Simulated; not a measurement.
# Simulated STM of Au(111)-c(4x2)-Li, fcc site

Aim: Tersoff-Hamann images and vacuum spectra of Au(111)-c(4x2)-Li, fcc site.

Calculated with an electronic-structure code; plane-wave DFT, PBE, built-in PAW, in the first sound run; inputs show where later runs differ.

This is a report of a sequence of runs, with most program output left out.

## Step 1: The structure

The cell holds 17 atoms: 16 Au and 1 Li. Its edges and angles: a = 5.770 Å, b = 4.997 Å, c = 26.182 Å, α = 90.0°, β = 90.0°, γ = 90.0°. Vacuum lies along c.

## Step 2: Relaxing the slab

The structure is relaxed first, because levels and dipoles at a surface follow the positions of the outer atoms.

The input, input.yaml:

```yaml
crystal:
  lattice:
    - [5.7699913345, 0.0, 0.0]
    - [0.0, 4.9969590753, 0.0]
    - [0.0, 0.0, 26.1819467199]
  atoms:
    - { symbol: Au, position: [0.0, 0.0, 0.3246511839] }
    - { symbol: Au, position: [0.25, 0.5, 0.3246511839] }
    - { symbol: Au, position: [0.5, 0.0, 0.3246511839] }
    - { symbol: Au, position: [0.75, 0.5, 0.3246511839] }
    - { symbol: Au, position: [0.0, 0.66666667, 0.4146211592] }
    - { symbol: Au, position: [0.25, 0.16666667, 0.4146211592] }
    - { symbol: Au, position: [0.5, 0.66666667, 0.4146211592] }
    - { symbol: Au, position: [0.75, 0.16666667, 0.4146211592] }
    - { symbol: Au, position: [0.0, 0.33333333, 0.5045911344] }
    - { symbol: Au, position: [0.25, 0.83333333, 0.5045911344] }
    - { symbol: Au, position: [0.5, 0.33333333, 0.5045911344] }
    - { symbol: Au, position: [0.75, 0.83333333, 0.5045911344] }
    - { symbol: Au, position: [0.0, 0.0, 0.5945611097] }
    - { symbol: Au, position: [0.25, 0.5, 0.5945611097] }
    - { symbol: Au, position: [0.5, 0.0, 0.5945611097] }
    - { symbol: Au, position: [0.75, 0.5, 0.5945611097] }
    - { symbol: Li, position: [0.25, 0.1666666667, 0.6753488161] }
kpoints:
  mp_grid: { grid: [5, 6, 1] }
hamiltonian:
  xc: pbe
scf:
  occupations: { method: fermi_dirac, width: 0.1 }
  convergence: { dr2_threshold: 1.0e-08 }
efield:
  axis: 3
  dipole_correction: true
  ramp_position: 0.97
  ramp_width: 0.06
relax:
  f_tol: 0.015
  max_steps: 90
  constraints: [{ sites: [0, 1, 2, 3, 4, 5, 6, 7] }]
output:
  write_potential: true
  write_density: true
  volumetric_format: npy
```

Launch:

```sh
dft run input.yaml --threads 8 --pin off --max-ram 12288MiB --backend cpu --events-out ev --progress --plain --runs-dir out
```

It took 3.9 min on 8 threads of Arm Neoverse N1, shared host; peak memory 5.2 GiB.

Relaxation path:

```
step  energy less that of the first step (eV)  largest force component (eV/Å)
   1                                   0.0000                          0.7825
   2                                  -0.2680                          0.2625
   3                                  -0.3299                          0.0598
   4                                  -0.3317                          0.0259
   5                                  -0.3323                          0.0083
```

Forces are held to the 2 operations that the run works with; a distortion that breaks them can't arise in this run.

The atoms that moved most (Å):

```
atom      dx     dy     dz  length
Au16   0.000  0.034  0.372   0.373
Au14   0.000  0.084  0.305   0.317
Au13  -0.021  0.040  0.263   0.267
Au15   0.021  0.040  0.263   0.267
 Au9  -0.003  0.044  0.105   0.114
Au11   0.003  0.044  0.105   0.114
Au12   0.000  0.032  0.092   0.097
Au10   0.000  0.042  0.081   0.091
```

Numbers from this step:

| Item | Value |
| --- | --- |
| energy at zero smearing | -210592.3366 eV |
| work function, upper face | 2.379 eV |
| work function, lower face | 5.161 eV |
| dipole along the normal | 0.4432 e·Å |
| step between the vacuum levels | -2.782 eV |

The relaxation took 5 steps and lowered the energy by 0.33 eV; the largest force on the free atoms ends at 0.0083 eV/Å.

The work function of the upper face is 2.38 eV.

## Step 3: Band densities for the images

This step: plane-wave DFT, PBE, built-in PAW; Tersoff-Hamann images.

In the Tersoff-Hamann model the current follows the density of the states between the Fermi level and the bias, at the tip's place. That density is a faint tail, so the mesh is dense, empty bands are added and converged tightly, and narrow windows give the spectrum.

The input, input.yaml:

```yaml
crystal:
  lattice:
    - [5.7699913345, 0.0, 0.0]
    - [0.0, 4.9969590753, 0.0]
    - [0.0, 0.0, 26.1819467199]
  atoms:
    - { symbol: Au, position: [0.0, 0.0, 0.3246511839] }
    - { symbol: Au, position: [0.25, 0.5, 0.3246511839] }
    - { symbol: Au, position: [0.5, 0.0, 0.3246511839] }
    - { symbol: Au, position: [0.75, 0.5, 0.3246511839] }
    - { symbol: Au, position: [0.0, 0.66666667, 0.4146211592] }
    - { symbol: Au, position: [0.25, 0.16666667, 0.4146211592] }
    - { symbol: Au, position: [0.5, 0.66666667, 0.4146211592] }
    - { symbol: Au, position: [0.75, 0.16666667, 0.4146211592] }
    - { symbol: Au, position: [-0.0004539684, 0.3421218027, 0.5086088992] }
    - { symbol: Au, position: [0.25, 0.8417843615, 0.5076662445] }
    - { symbol: Au, position: [0.5004539684, 0.3421218027, 0.5086088992] }
    - { symbol: Au, position: [0.75, 0.839744354, 0.5080907729] }
    - { symbol: Au, position: [-0.0035654555, 0.0080283588, 0.6046135056] }
    - { symbol: Au, position: [0.25, 0.516821414, 0.6062217121] }
    - { symbol: Au, position: [0.5035654555, 0.0080283588, 0.6046135056] }
    - { symbol: Au, position: [0.75, 0.50676204, 0.6087529802] }
    - { symbol: Li, position: [0.25, 0.1697888006, 0.6784259416] }
kpoints:
  mp_grid: { grid: [10, 12, 1] }
hamiltonian:
  xc: pbe
scf:
  occupations: { method: fermi_dirac, width: 0.05 }
  convergence: { dr2_threshold: 1.0e-09 }
  n_extra_bands: 33
efield:
  axis: 3
  dipole_correction: true
  ramp_position: 0.97
  ramp_width: 0.06
output:
  band_densities:
    - { e_range: [-0.3, 0] }
    - { e_range: [-1.0, 0] }
    - { e_range: [-2.0, 0] }
    - { e_range: [0, 0.3] }
    - { e_range: [0, 1.0] }
    - { e_range: [0, 2.0] }
    - { e_range: [-2.0, -1.8] }
    - { e_range: [-1.8, -1.6] }
    - { e_range: [-1.6, -1.4] }
    - { e_range: [-1.4, -1.2] }
    - { e_range: [-1.2, -1.0] }
    - { e_range: [-1.0, -0.8] }
    - { e_range: [-0.8, -0.6] }
    - { e_range: [-0.6, -0.4] }
    - { e_range: [-0.4, -0.2] }
    - { e_range: [-0.2, 0.0] }
    - { e_range: [0.0, 0.2] }
    - { e_range: [0.2, 0.4] }
    - { e_range: [0.4, 0.6] }
    - { e_range: [0.6, 0.8] }
    - { e_range: [0.8, 1.0] }
    - { e_range: [1.0, 1.2] }
    - { e_range: [1.2, 1.4] }
    - { e_range: [1.4, 1.6] }
    - { e_range: [1.6, 1.8] }
    - { e_range: [1.8, 2.0] }
  band_residual_tolerance: 0.0001
  dos: { projected: true, e_range: [-5, 4] }
  write_potential: true
  write_density: true
  volumetric_format: npy
```

It took 4.6 min on 8 threads; peak memory 8.6 GiB; 36 min of CPU time.

This step gave:

- energy at zero smearing: -210592.3416 eV
- work function, upper face: 2.387 eV
- work function, lower face: 5.167 eV
- dipole along the normal: 0.4428 e·Å
- decay constant at -0.3 V: 0.8331 Å⁻¹
- decay constant at -1 V: 0.8790 Å⁻¹
- decay constant at -2 V: 0.9037 Å⁻¹
- decay constant at +0.3 V: 0.8092 Å⁻¹
- decay constant at +1 V: 0.6827 Å⁻¹
- step between the vacuum levels: -2.779 eV

Tip height over the top atom over a1 and a2. Constant current at the density 2.312e-05 e/Å^3, sample bias +0.3 V.

Ten even steps from '_' (2.65 Å) to '@' (3.21 Å):
```
**##%%@@@@@@@@@@%%##**++==----::----==++
**##%%%%@@@@@@%%%%##**++==--::::::--==++
++**##%%%%%%%%%%##**++==--::......::--==
++**####%%%%%%####**++--::....__....::--
==++**####%%####**++==--::..______..::--
==++**##########**++==--..__________..--
==++**##########**++==--..__________..--
==++**####%%####**++==--::..______..::--
==**####%%%%%%####**==--::..______..::--
++**##%%%%%%%%%%##**++==--::......::--==
++**##%%%%@@%%%%##**++==--::......::--==
**##%%%%@@@@@@%%%%##**++==--::::::--==++
**##%%@@@@@@@@@@%%##**++==----::----==++
##%%%%@@@@@@@@@@%%%%##**++==------==++**
##%%%%@@@@@@@@@@%%%%##**++==------==++**
##%%@@@@@@@@@@@@@@%%##**++==------==++**
##%%@@@@@@@@@@@@@@%%##**++==------==++**
##%%%%@@@@@@@@@@%%%%##**++==------==++**
```
Columns: a1 from 0 to 0.95; rows upwards: a2 from 0 to 0.944.

Tip height over the top atom over a1 and a2. Constant current at the density 9.095e-07 e/Å^3, sample bias +0.3 V.

Ten even steps from '_' (4.86 Å) to '@' (5.11 Å):
```
**##%%@@@@@@@@@@%%##**++==--::::::--==++
**##%%%%@@@@@@%%%%##**==--::::::::::--==
++**##%%%%%%%%%%##**++==--::......::--==
++**##%%%%%%%%%%##**++--::....__....::--
==++**##%%%%%%##**++==--::..______..::--
==++**####%%####**++==--::..______..::--
==++**####%%####**++==--..__________..--
==++**####%%####**++==--::__________::--
==++**##%%%%%%##**++==--::..______..::--
==**####%%%%%%####**==--::..______..::--
++**##%%%%%%%%%%##**++==--::......::--==
++**##%%%%@@%%%%##**++==--::::..::::--==
**##%%%%@@@@@@%%%%##**++==--::::::--==++
**##%%@@@@@@@@@@%%##**++==----::----==++
**##%%@@@@@@@@@@%%##**++==----------==++
**##%%@@@@@@@@@@%%##**++==----------==++
**##%%@@@@@@@@@@%%##**++==----------==++
**##%%@@@@@@@@@@%%##**++==----------==++
```
Columns: a1 from 0 to 0.95; rows upwards: a2 from 0 to 0.944.

Tip height over the top atom over a1 and a2. Constant current at the density 2.252e-04 e/Å^3, sample bias +1 V.

Ten even steps from '0' (2.56 Å) to '9' (3.29 Å):
```
67788888776432212234
56778887765432111234
46677877664321000123
45677777654321000123
45667776654310000013
45667776654310000013
45677777654321000123
45677777654321000123
56778887765432111234
56788888765432111234
67889998876543222345
67899999876543222345
78899999887543323345
78899999887654333456
78899999887654333456
78899999887643323346
67899999876543222345
67889998876543222345
```
Columns: a1 from 0 to 0.95; rows upwards: a2 from 0 to 0.944.

Tip height over the top atom over a1 and a2. Constant current at the density 1.467e-05 e/Å^3, sample bias +1 V.

Ten even steps from '_' (4.84 Å) to '@' (5.13 Å):
```
++**##%%%%%%%%%%##**++==--::......::--==
++**####%%%%%%####**++--::....__....::--
==++**##%%%%%%##**++==--::..______..::--
==++**##########**++==--::..______..::--
==++**##########**++==--..__________..--
==++**##########**++==--..__________..--
==++**##########**++==--::..______..::--
==++**##%%%%%%##**++==--::..______..::--
++**####%%%%%%####**++--::..______..::--
++**##%%%%%%%%%%##**++==--::......::--==
++**##%%@@@@@@%%##**++==--::......::--==
**##%%@@@@@@@@@@%%##**==--::::..::::--==
**##%%@@@@@@@@@@%%##**++==--::::::--==++
**##%%@@@@@@@@@@%%##**++==--::::::--==++
**##%%@@@@@@@@@@%%##**++==--::::::--==++
**##%%@@@@@@@@@@%%##**++==--::::::--==++
**##%%@@@@@@@@@@%%##**++--::::::::::--++
++##%%%%@@@@@@%%%%##++==--::......::--==
```
Columns: a1 from 0 to 0.95; rows upwards: a2 from 0 to 0.944.

Density over a1 and a2. Constant height 5 Å over the top atom, sample bias -2 V.

Values in units of 1e-6 e/Å³, 12 rows by 16 columns, each cell a mean:
```
1.9 2.0 2.1 2.1 2.1 2.1 2.0 2.0 1.8 1.7 1.7 1.6 1.6 1.6 1.7 1.8
1.8 1.9 2.0 2.1 2.1 2.1 2.0 1.9 1.8 1.7 1.6 1.6 1.6 1.6 1.6 1.7
1.8 1.9 2.0 2.0 2.1 2.0 2.0 1.9 1.8 1.7 1.6 1.6 1.5 1.6 1.6 1.7
1.8 1.9 2.0 2.0 2.1 2.0 2.0 1.9 1.8 1.7 1.6 1.6 1.5 1.6 1.6 1.7
1.8 1.9 2.0 2.0 2.1 2.0 2.0 1.9 1.8 1.7 1.6 1.6 1.5 1.6 1.6 1.7
1.8 1.9 2.0 2.1 2.1 2.1 2.0 1.9 1.8 1.7 1.6 1.6 1.6 1.6 1.7 1.7
1.9 2.0 2.1 2.1 2.1 2.1 2.1 2.0 1.9 1.8 1.7 1.6 1.6 1.6 1.7 1.8
1.9 2.0 2.1 2.2 2.2 2.2 2.1 2.0 1.9 1.8 1.7 1.7 1.6 1.7 1.7 1.8
2.0 2.1 2.1 2.2 2.2 2.2 2.1 2.0 1.9 1.8 1.7 1.7 1.7 1.7 1.8 1.8
2.0 2.1 2.1 2.2 2.2 2.2 2.1 2.0 1.9 1.8 1.8 1.7 1.7 1.7 1.8 1.8
1.9 2.0 2.1 2.2 2.2 2.2 2.1 2.0 1.9 1.8 1.7 1.7 1.7 1.7 1.7 1.8
1.9 2.0 2.1 2.2 2.2 2.1 2.1 2.0 1.9 1.8 1.7 1.7 1.6 1.7 1.7 1.8
```
Columns: a1 from 0 to 0.95; rows upwards: a2 from 0 to 0.944.

Local density of states 4 A over the top atom against energy, zero at the Fermi level; values in e/(Å³ eV):

```
energy (eV)  mean over the cell  over Li (atom 17)  over Au (atom 13)
      -1.90              7.4e-7             8.7e-7             7.5e-7
      -1.70              1.3e-6             1.6e-6             1.3e-6
      -1.50              3.9e-6             4.7e-6             4.0e-6
      -1.30              1.5e-6             1.8e-6             1.5e-6
      -1.10              4.9e-6             6.1e-6             5.0e-6
      -0.90              4.4e-6             5.4e-6             4.6e-6
      -0.70              8.1e-6             1.0e-5             8.4e-6
      -0.50              4.5e-6             5.6e-6             4.5e-6
      -0.30              1.0e-5             1.3e-5             1.0e-5
      -0.10              1.8e-5             2.4e-5             1.9e-5
       0.10              1.7e-5             2.2e-5             1.8e-5
       0.30              2.6e-5             3.4e-5             2.7e-5
       0.50              5.2e-5             6.8e-5             5.4e-5
       0.70              4.4e-5             6.0e-5             4.5e-5
       0.90              1.6e-4             2.1e-4             1.6e-4
       1.10              1.6e-4             2.1e-4             1.6e-4
       1.30              2.2e-4             3.2e-4             2.3e-4
       1.50              4.7e-4             7.0e-4             4.9e-4
       1.70             0.00322            0.00420            0.00329
       1.90             0.00435            0.00590            0.00449
```

States from -2 to 0 eV. Planar mean of the window's density against height over the top atom:

```
height over the top atom (Å)  planar mean of the window's density (e/Å³)
                        1.50                                      9.0e-4
                        1.75                                      6.0e-4
                        2.00                                      3.9e-4
                        2.25                                      2.6e-4
                        2.50                                      1.7e-4
                        2.75                                      1.1e-4
                        3.00                                      6.9e-5
                        3.25                                      4.4e-5
                        3.50                                      2.8e-5
                        3.75                                      1.8e-5
                        4.00                                      1.2e-5
                        4.25                                      7.4e-6
                        4.50                                      4.7e-6
                        4.75                                      3.0e-6
                        5.00                                      1.9e-6
                        5.25                                      1.2e-6
                        5.50                                      7.5e-7
                        5.75                                      4.7e-7
                        6.00                                      3.0e-7
                        6.25                                      1.9e-7
                        6.50                                      1.2e-7
                        6.75                                      7.5e-8
```

Projected DOS per atom over height of the atomic layer and energy from the Fermi level. Layers: Au4 Au4 Au4 Au4 Li from below.

Ten even steps from '0' (0.02 states/eV) to '9' (3.27 states/eV), each cell a mean:
```
00000
00000
00000
00001
00002
00002
00000
00000
00000
00000
00000
00000
00000
21110
78740
76670
85790
64680
74570
97780
77780
46760
```
Columns: height of the atomic layer (Å) from 8.5 to 17.8 (not evenly spaced); rows upwards: energy from the Fermi level (eV) from -4.97 to 3.92.

Band density in the cb plane at fractional x = 0.250, with atoms of Au and Li within 0.2 Å of it.

Ten steps, logarithmic in the rise over the least value, from '0' (0.00 × 1e-2 Å⁻³) to '9' (2.59 × 1e-2 Å⁻³), each cell a mean:
```
44455655446787765444555544322100000000000000
44445554458999875445555444321100000000000000
54444444457898875455555443321100000000000000
65444444445687665567665543321100000000000000
75444444445566654478766544321100000000000000
87434444444555543579966654322100000000000000
97434444444444443579966654322100000000000000
86445555444444444578866654332110000000000000
65456776544444444567666554332110000000000000
54577887754444444455555444222110000000000000
44589999854445444445555355222110000000000000
44578888754555544444555444222110000000000000
44466776545676654444555543322110000000000000
```
Columns run along c (16.0 Å, from fractional 0.34 to 0.95 of the cell), rows up along b (5.0 Å). Atoms in or near the plane, at fractional coordinates: Au at (0.41, 0.17), Au at (0.51, 0.84), Au at (0.61, 0.52), Li at (0.68, 0.17).

Band density in the cb plane at fractional x = 0.250, with atoms of Au and Li within 0.2 Å of it.

Ten steps, logarithmic in the rise over the least value, from '0' (0.00 Å⁻³) to '9' (0.11 Å⁻³), each cell a mean:
```
44345554446788754445555443321100000000000000
43334444457999865444554443221000000000000000
44334444457898764445554443211000000000000000
54334444445787654456665443211000000000000000
75334444444566543478876543221000000000000000
87434444334455442579976543321000000000000000
97433444334444433589966654321100000000000000
86334554434444443578866554321100000000000000
65446776544444443467665543321100000000000000
54467887644444443445555433211100000000000000
44578998754444443444554345111100000000000000
44468998654455443445554433111100000000000000
44456776544666544445555443221100000000000000
```
Columns run along c (16.0 Å, from fractional 0.34 to 0.95 of the cell), rows up along b (5.0 Å). Atoms in or near the plane, at fractional coordinates: Au at (0.41, 0.17), Au at (0.51, 0.84), Au at (0.61, 0.52), Li at (0.68, 0.17).

(Part 1 of 2 ends here.)

[Logs are printed without paths, hosts, clocks, repeated set-up lines and the standing remarks that a program may print on its own settings, such as how far it seeks lower states.]

[Hosts, paths, dates, database ids (printed as entryN), source tags and the programs' standing remarks are cut or masked in the printed files.]
